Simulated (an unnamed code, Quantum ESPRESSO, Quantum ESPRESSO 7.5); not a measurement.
# 1T-SiS2, layer by layer

What does each added layer of 1T-SiS2 bring in screening, and what does it do to the gap?

Program: Quantum ESPRESSO 7.5. Level of theory: plane-wave DFT, RPBE, GBRV ultrasoft pseudopotentials made under PBE (geometry by the unnamed code with PAW datasets; geometry under PBE and PBE-D3(BJ)). Results are calculated unless marked as measured.

### Step 1. Set-up

The cell holds 3 atoms: 2 S and 1 Si. Cell: a = 3.300 Å, b = 3.300 Å, c = 18.789 Å, α = 90.0°, β = 90.0°, γ = 120.0°. It derives from SiS2. Vacuum lies along c.

This sheet is a model structure: its symmetry is held, and its stability is not tested here.

### Step 2. Geometry from the unnamed code, 1 layer

The geometry comes first, from a plane-wave PAW code, so that the later runs on this slab share one structure.

File input.yaml:

```yaml
crystal:
  lattice:
    - [3.3, 0.0, 0.0]
    - [-1.65, 2.8578838325, 0.0]
    - [0.0, 0.0, 18.788854382]
  atoms:
    - { symbol: S, position: [0.6666666667, 0.3333333333, 0.4523958634] }
    - { symbol: Si, position: [0.0, 0.0, 0.5] }
    - { symbol: S, position: [0.3333333333, 0.6666666667, 0.5476041366] }
kpoints:
  mp_grid: { grid: [12, 12, 1] }
hamiltonian:
  xc: pbe
scf:
  occupations: { method: fermi_dirac, width: 0.05 }
  convergence: { dr2_threshold: 1.0e-08 }
efield:
  axis: 3
  dipole_correction: true
  ramp_position: 0.97
  ramp_width: 0.04
relax:
  f_tol: 0.01
  cell: { fix: [c, alpha, beta] }
output:
  write_potential: true
  write_density: true
  volumetric_format: npy
```

Launch:

```
$ dft run input.yaml --threads 4 --pin off --max-ram 8192MiB --backend cpu --events-out ev --progress --plain --runs-dir out
```

Numbers of over 12 decimals in the logs are rounded to 6 here.

Log:

```text
Warning: relax.cell: scf.convergence.dr2_threshold = 1e-8 eV is looser than the 3e-10 eV advised for a relaxation that steers and ends on the stress (1e-10 eV for each atom of the cell: 3). What an SCF threshold leaves in a stress goes as its square root, and in the free energy as the threshold itself, and one threshold admits the most on a small cell: [figures from the program's tests cut] Set scf.convergence.dr2_threshold to 3e-10 eV or tighter. The threshold is an SCF's pass mark: one that does not reach it within its budget of iterations ends unconverged, or closes short of it on a stop that the run arms, and scf.convergence.dr2_threshold's page says what that costs each kind of run
Engine: dft, aarch64-unknown-linux-gnu
Pseudopotentials: kind: paw
Pseudopotential: S, paw, valence charge 6, recommended cutoff 420 eV (normal), S.paw
Pseudopotential: Si, paw, valence charge 4, recommended cutoff 420 eV (normal), Si.paw
Functional definition: PBE
  parameter kappa = 0.804
  parameter beta = 0.066725
  exchange = pbe_x(kappa = kappa, mu = beta*pi^2/3)
  correlation = pbe_c(beta = beta)
Crystal: 3 atoms, lattice volume = 177.198 Å³
Basis set: ecut = 420 eV, 3519 PW (Γ), exchange–correlation on 48×48×256 points (8 copies of the dense FFT grid, shifted against one another)
Bands: 12, of which v1, the nominal top of the filled ones, is band 8 counted from 1 (7 counted from 0)
Symmetry: 6 space group operations
k-points: 19 of 144 (time reversal used)
Non-local potential: S, projectors of the file, l = 0: 2, l = 1: 2, l = 2: 2
Non-local potential: Si, projectors of the file, l = 0: 2, l = 1: 2, l = 2: 2
PAW form: soft (Blöchl's): semilocal exchange-correlation on the pseudo side does not see the compensation charge
PAW one-centre angular grid: S, 110 points (default); XC on 64 Gauss nodes
PAW one-centre angular grid: Si, 110 points (default); XC on 64 Gauss nodes
Initial density: superposition of atomic densities (neutral atoms: chi_scale 0, normalization atom), corrected by the library's trained network
Initial wavefunctions: pseudopotential atomic-orbital guess
Functional: x = pbe(κ = 0.804, μ = 0.219515), c = pbe(β = 0.066725)
SCF iter   1: F=—  HF=-2438.689965 eV  |F-HF|=—  |Δ(HF+E_count)|=         —  Δρ=2.82e-3  dr2=8.80e-3  ethr=1.77e-3  p=0.000 e·Å  D=1.79e-4 V/Å  ΔV_dip=-0.00 eV  dr2_dipole=1.18e-7  V_vac-E_F(+/−)=4.77/4.77 eV  ⟨swp⟩=9.5  Hψ=2264  notcnv=0
efield: sawtooth ramp at fractional position 0.9700 (set: `efield.ramp_position`, or a place that a band, a saddle search or an elastic batch's reference lends), width 0.0400; the density the first Hamiltonian is built on has a dipole p = 0.000 e·Å; the dipole correction subtracts the counter field D = 1.79e-4 V/Å, which shifts the + side's vacuum level by -0.00 eV against the − side's; the planar-averaged density in the ramp window peaks in size at 2.3e-5 e/Å³
preconditioner: auto → none  [insulator: Δε(μ)=1.672 eV  Ē_g=11.965 eV  σ=0.050 eV  W_gap=1.00  n_scr=10 (ndim 8)  ℏωp=11.2 eV  f_vac=0.693  D(μ)=0.00/eV (n_scr^D=0)  ε∞_Penn≈1.9]
SCF iter   2: F=—  HF=-2438.686883 eV  |F-HF|=—  |Δ(HF+E_count)|=   3.08e-3  Δρ=1.18e-3  dr2=1.40e-3  ethr=5.50e-5  p=-0.000 e·Å  D=-6.72e-5 V/Å  ΔV_dip=0.00 eV  dr2_dipole=2.80e-7  V_vac-E_F(+/−)=4.75/4.75 eV  ⟨swp⟩=3.3  Hψ=617  notcnv=0
SCF iter   3: F=—  HF=-2438.687796 eV  |F-HF|=—  |Δ(HF+E_count)|=   9.13e-4  Δρ=4.11e-4  dr2=6.04e-4  ethr=8.76e-6  p=0.001 e·Å  D=5.51e-4 V/Å  ΔV_dip=-0.01 eV  dr2_dipole=5.60e-6  V_vac-E_F(+/−)=4.79/4.80 eV  ⟨swp⟩=2.9  Hψ=475  notcnv=0
SCF iter   4: F=—  HF=-2438.687831 eV  |F-HF|=—  |Δ(HF+E_count)|=   3.47e-5  Δρ=1.16e-4  dr2=6.53e-5  ethr=3.77e-6  p=-0.001 e·Å  D=-7.59e-4 V/Å  ΔV_dip=0.01 eV  dr2_dipole=1.16e-5  V_vac-E_F(+/−)=4.78/4.76 eV  ⟨swp⟩=2.1  Hψ=363  notcnv=0
SCF iter   5: F=—  HF=-2438.687873 eV  |F-HF|=—  |Δ(HF+E_count)|=   4.24e-5  Δρ=8.16e-5  dr2=5.96e-5  ethr=4.08e-7  p=0.001 e·Å  D=8.09e-4 V/Å  ΔV_dip=-0.02 eV  dr2_dipole=1.27e-5  V_vac-E_F(+/−)=4.76/4.78 eV  ⟨swp⟩=3.2  Hψ=436  notcnv=0
SCF iter   6: F=—  HF=-2438.687869 eV  |F-HF|=—  |Δ(HF+E_count)|=   4.00e-6  Δρ=4.04e-5  dr2=1.34e-5  ethr=3.72e-7  p=0.000 e·Å  D=3.52e-4 V/Å  ΔV_dip=-0.01 eV  dr2_dipole=2.83e-6  V_vac-E_F(+/−)=4.77/4.77 eV  ⟨swp⟩=1.5  Hψ=247  notcnv=0
SCF iter   7: F=—  HF=-2438.687875 eV  |F-HF|=—  |Δ(HF+E_count)|=   5.83e-6  Δρ=8.26e-6  dr2=2.84e-7  ethr=8.40e-8  p=0.000 e·Å  D=5.30e-5 V/Å  ΔV_dip=-0.00 eV  dr2_dipole=4.37e-8  V_vac-E_F(+/−)=4.77/4.77 eV  ⟨swp⟩=2.1  Hψ=274  notcnv=0
SCF iter   8: F=—  HF=-2438.687877 eV  |F-HF|=—  |Δ(HF+E_count)|=   2.02e-6  Δρ=2.03e-6  dr2=1.89e-8  ethr=1.78e-9  p=0.000 e·Å  D=1.68e-5 V/Å  ΔV_dip=-0.00 eV  dr2_dipole=3.33e-9  V_vac-E_F(+/−)=4.77/4.77 eV  ⟨swp⟩=2.6  Hψ=435  notcnv=0
SCF iter   9: F=-2438.687877 eV  HF=-2438.687877 eV  |F-HF|=8.05e-10  |Δ(HF+E_count)|=   4.76e-9  Δρ=6.10e-7  dr2=1.05e-9  ethr=6.25e-11  p=-0.000 e·Å  D=-5.60e-7 V/Å  ΔV_dip=0.00 eV  dr2_dipole=9.83e-12  V_vac-E_F(+/−)=4.77/4.77 eV  ⟨swp⟩=10.9  Hψ=1701  notcnv=0
SCF 1 converged in 9 iterations: F = -2438.687877 eV  dr2 = 1.05e-9
  greatest PAW one-centre occupation: 0.873 electrons in one spin orbital (limit 2), on the S atom at site 0 (counted from 0), in its partial waves of l = 0
relax step   1: F+E_penalty+E_count = -2438.68787695 eV  Δ(F+E_penalty+E_count) = +0.000e0 eV  max|allowed force component| = 6.436e0 eV/Å  Δτ_max = 0.0000 Å  P = +11.723 GPa  Ω = 177.198 Å³  fix = [c, alpha, beta]  reactions: c +10.411 GPa  (9 SCF iters, accepted)
Crystal: 3 atoms, lattice volume = 181.533 Å³
Basis set: ecut = 420 eV, 3567 PW (Γ), exchange–correlation on 48×48×256 points (8 copies of the dense FFT grid, shifted against one another)
Initial density: handed on by an earlier stage of this run
Initial wavefunctions: those handed on with the density
iter 1 solved again at ethr=2.75e-3 eV; its pass at ethr=3.10e-3 eV (dr2=4.41e-1 eV) is discarded
SCF iter   1: F=—  HF=-2440.931675 eV  |F-HF|=—  |Δ(HF+E_count)|=         —  Δρ=1.09e-2  dr2=4.21e-1  ethr=2.75e-3  p=-0.000 e·Å  D=-6.71e-7 V/Å  ΔV_dip=0.00 eV  dr2_dipole=4.86e-12  V_vac-E_F(+/−)=5.24/5.24 eV  ⟨swp⟩=1.0  Hψ=2271  notcnv=0
[...]
SCF iter   8: F=—  HF=-2441.579205 eV  |F-HF|=—  |Δ(HF+E_count)|=   5.46e-6  Δρ=5.07e-6  dr2=2.33e-8  ethr=8.78e-10  p=0.000 e·Å  D=2.92e-6 V/Å  ΔV_dip=-0.00 eV  dr2_dipole=3.29e-10  V_vac-E_F(+/−)=5.84/5.84 eV  ⟨swp⟩=2.9  Hψ=436  notcnv=0
SCF iter   9: F=-2441.579205 eV  HF=-2441.579205 eV  |F-HF|=3.24e-10  |Δ(HF+E_count)|=   8.03e-9  Δρ=5.53e-7  dr2=6.34e-10  ethr=6.25e-11  p=-0.000 e·Å  D=-1.42e-6 V/Å  ΔV_dip=0.00 eV  dr2_dipole=4.48e-11  V_vac-E_F(+/−)=5.84/5.84 eV  ⟨swp⟩=9.8  Hψ=1537  notcnv=0
SCF 3 converged in 9 iterations: F = -2441.579205 eV  dr2 = 6.34e-10
  greatest PAW one-centre occupation: 0.867 electrons in one spin orbital (limit 2), on the S atom at site 2 (counted from 0), in its partial waves of l = 0
relax step   3: F+E_penalty+E_count = -2441.57920545 eV  Δ(F+E_penalty+E_count) = -7.544e-1 eV  max|allowed force component| = 5.378e-1 eV/Å  Δτ_max = 0.1979 Å  P = +0.623 GPa  Ω = 177.696 Å³  energy of the carried Pulay correction = -1.666e-5 eV  fix = [c, alpha, beta]  reactions: c +1.251 GPa  (9 SCF iters, accepted)
[...]
relax step   4: F+E_penalty+E_count = -2441.57654028 eV  Δ(F+E_penalty+E_count) = +2.665e-3 eV  max|allowed force component| = 5.537e-1 eV/Å  Δτ_max = 0.0734 Å  P = -0.494 GPa  Ω = 175.960 Å³  energy of the carried Pulay correction = +4.164e-5 eV  fix = [c, alpha, beta]  (8 SCF iters, rejected (line search))
[...]
relax step   5: F+E_penalty+E_count = -2441.59756848 eV  Δ(F+E_penalty+E_count) = -1.836e-2 eV  max|allowed force component| = 6.205e-4 eV/Å  Δτ_max = 0.0352 Å  P = +0.011 GPa  Ω = 177.196 Å³  energy of the carried Pulay correction = +7.469e-8 eV  fix = [c, alpha, beta]  reactions: c +0.000 GPa  (8 SCF iters, accepted)
Initial wavefunctions: pseudopotential atomic-orbital guess (no wavefunctions were taken with the density)
iter 1 solved again at ethr=7.74e-7 eV; its pass at ethr=3.10e-3 eV (dr2=1.24e-4 eV) is discarded
SCF iter   1: F=—  HF=-2441.597525 eV  |F-HF|=—  |Δ(HF+E_count)|=         —  Δρ=7.38e-7  dr2=9.92e-10  ethr=7.74e-7  p=-0.000 e·Å  D=-9.96e-8 V/Å  ΔV_dip=0.00 eV  dr2_dipole=1.40e-13  V_vac-E_F(+/−)=5.76/5.76 eV  ⟨swp⟩=3.3  Hψ=2855  notcnv=0
efield: sawtooth ramp at fractional position 0.9700 (set: `efield.ramp_position`, or a place that a band, a saddle search or an elastic batch's reference lends), width 0.0400; the density the first Hamiltonian is built on has a dipole p = -0.000 e·Å; the dipole correction subtracts the counter field D = -9.96e-8 V/Å, which shifts the + side's vacuum level by +0.00 eV against the − side's; the planar-averaged density in the ramp window peaks in size at 6.0e-8 e/Å³
eigensolver tolerance schedule: the retry pair's looser diagonalisation over-reported the residual by 124775.00 of it (diagonalisation noise at an unbounded share of the residual, at the tolerance the schedule requests for it); recorded, not acted on — ethr = c·dr2/N_el stays at c = 1.0e-1
preconditioner: auto → none  [insulator: Δε(μ)=1.407 eV  Ē_g=10.808 eV  σ=0.050 eV  W_gap=1.00  n_scr=10 (ndim 8)  ℏωp=11.2 eV  f_vac=0.650  D(μ)=0.00/eV (n_scr^D=0)  ε∞_Penn≈2.1]
SCF iter   2: F=—  HF=-2441.597568 eV  |F-HF|=—  |Δ(HF+E_count)|=   4.32e-5  Δρ=6.76e-7  dr2=2.44e-9  ethr=6.20e-12  p=0.000 e·Å  D=1.67e-7 V/Å  ΔV_dip=-0.00 eV  dr2_dipole=3.53e-12  V_vac-E_F(+/−)=5.76/5.76 eV  ⟨swp⟩=16.0  Hψ=2384  notcnv=0
SCF iter   3: F=-2441.597568 eV  HF=-2441.597568 eV  |F-HF|=1.02e-10  |Δ(HF+E_count)|=  5.68e-10  Δρ=2.99e-7  dr2=1.81e-10  ethr=6.20e-12  p=-0.000 e·Å  D=-4.37e-7 V/Å  ΔV_dip=0.00 eV  dr2_dipole=2.34e-12  V_vac-E_F(+/−)=5.76/5.76 eV  ⟨swp⟩=6.8  Hψ=1436  notcnv=0
SCF 6 converged in 3 iterations: F = -2441.597568 eV  dr2 = 1.81e-10
relax step   6: F+E_penalty+E_count = -2441.59756848 eV  Δ(F+E_penalty+E_count) = -1.637e-10 eV  max|allowed force component| = 6.226e-4 eV/Å  Δτ_max = 0.0000 Å  P = +0.009 GPa  Ω = 177.196 Å³  fix = [c, alpha, beta]  reactions: c -0.001 GPa  stress off target by 1.42e-2 GPa on what of the cell is left free  SCF on the basis re-selected at this cell (its energy is not comparable with the rows above)  (3 SCF iters)
basis re-selected at this cell: Δ(F+E_penalty+E_count) = -1.637e-10 eV, ΔP = -0.002 GPa vs the last step (what re-selecting the basis moved, of the pressure what is left beyond the Pulay correction that the steps carried, after the strain that the cell walked since its last selection, with what the two solves' SCF thresholds leave and, on support functions, any second-order correction that the steps lacked; it is no  [...]
WARN: The input density's exchange-correlation potential varies sharply where the density is thin. Do not read a vacuum level from v_tot or v_xc, or from such a field of the output density. On a cell that repeats whose density bears no net charge and no dipole along the vacuum's axis use v_es (v_loc + v_h of the components); under efield.dipole_correction with no amplitude use v_es + v_field, which holds any external [...]
SCF converged after 3 iterations
Free energy (F): -2441.597568 eV
Harris-Foulkes:  -2441.597568 eV  (|F-HF|=1.02e-10)
Internal energy: -2441.597568 eV  (E = F + TS)
E sigma→0 (E₀):  -2441.597568 eV
Entropy (-TS):   -0.000000 eV (-0.000 meV/atom)
Fermi energy:    -1.890744 eV
Dipole field:    D = 0.000002 V/Å  (p = 0.000002 e·Å, saw-weighted, corrected)
Work function:   Φ+ = 5.7564 eV   Φ− = 5.7565 eV
Levels:          The Fermi level and band energies are counted from a zero that moves with the ramp; work functions are not
--- Per-component energies (eV) ---
  E_band       = -129.288042
  E_kinetic    = 258.511399
  E_local      = -4705.222673  (includes V_loc(G=0)·N_el)
  E_nonlocal   = 80.386955
  E_hartree    = 2236.467230
  E_xc         = -250.759499
  E_vxc        = -223.589409  (∫ρ·V_xc dr)
  E_paw        = -1713.177803  (= ΣΔE_a)
  E_vpaw       = -12.309141  (= ΣTr[D̂ρ^β])
  E_aug_tail   = 0.000008  (compensation charges beyond the density's cutoff)
  E_efield     = 0.000000  (sawtooth field / dipole correction)
  E_vefield    = -0.000005  (∫n·V_field dr)
  E_ewald      = 1652.196814
  E_smearing   = -0.000000  (= −TS)
  E_closure    = 0.000000  (closes the sum)
  Σ components = -2441.597568   (vs F -2441.597568, Δ=0.00e0)
--- Forces (eV/Å), atoms counted from 1 ---
  atom   1  S     -0.00000000    -0.00000000     0.00061911
  atom   2  Si     0.00000000     0.00000000     0.00000296
  atom   3  S      0.00000000     0.00000000    -0.00062294
  max |Σ_I F_I| component: 8.62e-7 eV/Å
--- Stress (GPa, compression-positive) ---
        0.014180       0.000000       0.000000
        0.000000       0.014180       0.000000
        0.000000       0.000000      -0.001474
  P = ⅓ Tr σ = 0.0090 GPa (0.090 kbar)
--- Band table (eV; the first three rows and the last of 19) ---
  k-point 0: bands = [... 4 lower, -3.0452, -3.0452, -2.9861, -2.9861, 1.2281, 1.9305, 2.5911, 2.5911]
  k-point 1: bands = [... 4 lower, -3.6478, -3.5820, -3.1906, -2.6680, 1.5160, 2.3003, 2.7265, 2.7932]
  k-point 2: bands = [... 4 lower, -4.2047, -4.1288, -3.5576, -2.6192, 1.0525, 2.8338, 3.3341, 3.6074]
  k-point 18: bands = [... 4 lower, -7.3888, -6.9099, -3.6336, -3.6336, 0.5502, 3.9421, 3.9421, 5.2395]
--- Relaxed structure (5 steps of the walk, 4 accepted, 1 SCFs on fresh bases) ---
  F+E_penalty+E_count = -2441.59756848 eV   max|allowed force component| = 6.226e-4 eV/Å   (the final SCF, on the basis selected at the relaxed cell)
  cell:  # Å, volume = 177.1958 Å³
    - [3.299979, 0, 0]
    - [-1.649990, 2.857866, 0]
    - [0, 0, 18.788854382]
  atoms:
    - { symbol: S, position: [0.666667, 0.333333, 0.429541] }
    - { symbol: Si, position: [0, 0, 0.500000] }
    - { symbol: S, position: [0.333333, 0.666667, 0.570459] }
```

It took 6.9 s on 4 threads of Arm Neoverse V2, shared host; peak memory 0.39 GiB.

Relaxation path:

```
step  energy less that of the first step (eV)  largest force component (eV/Å)
   1                                   0.0000                          6.4364
   2                                  -2.1369                          3.3731
   3                                  -2.8913                          0.5378
   4                                  -2.8887                          0.5537
   5                                  -2.9097                          0.0006
  6*                                  -2.9097                          0.0006
```

Relaxation steps marked * repeat the geometry before them on a plane-wave basis chosen anew for their cell, so energy and pressure can jump there. Relaxation step 4 was tried and not accepted.

Forces are held to the 6 operations that the run works with; a distortion that breaks them can't arise in this run.

The atoms that moved most (Å):

```
atom     dx     dy      dz  length
  S3  0.000  0.000   0.429   0.429
  S1  0.000  0.000  -0.429   0.429
```

Final coordinates:

```xyz
3
Lattice="3.3000 0.0000 0.0000 -1.6500 2.8579 0.0000 0.0000 0.0000 18.7889" Properties=species:S:1:pos:R:3
S     1.6500    0.9526    8.0706
Si    0.0000    0.0000    9.3944
S     0.0000    1.9052   10.7183
```

Numbers from this step:

* free energy: -2441.5976 eV
* Fermi energy: -1.891 eV
* gap by band count: 1.407 eV
* symmetry operations: 6
* dipole along the normal: 1.71e-6 e·Å
* vacuum level at the upper face over a Fermi level inside the gap: 5.756 eV
* vacuum level at the lower face over a Fermi level inside the gap: 5.756 eV

(Part 1 of 8 ends here.)

[Logs are printed without paths, hosts, clocks, repeated set-up lines and the standing remarks that a program may print on its own settings, such as how far it seeks lower states.]

[Hosts, paths, dates, database ids (printed as entryN), source tags and the programs' standing remarks are cut or masked in the printed files.]

[Maps of the electrostatic potential energy from the unnamed code leave out the sawtooth potential of an applied field or a dipole correction, so their vacuum need not be flat; planar profiles and work functions include it.]
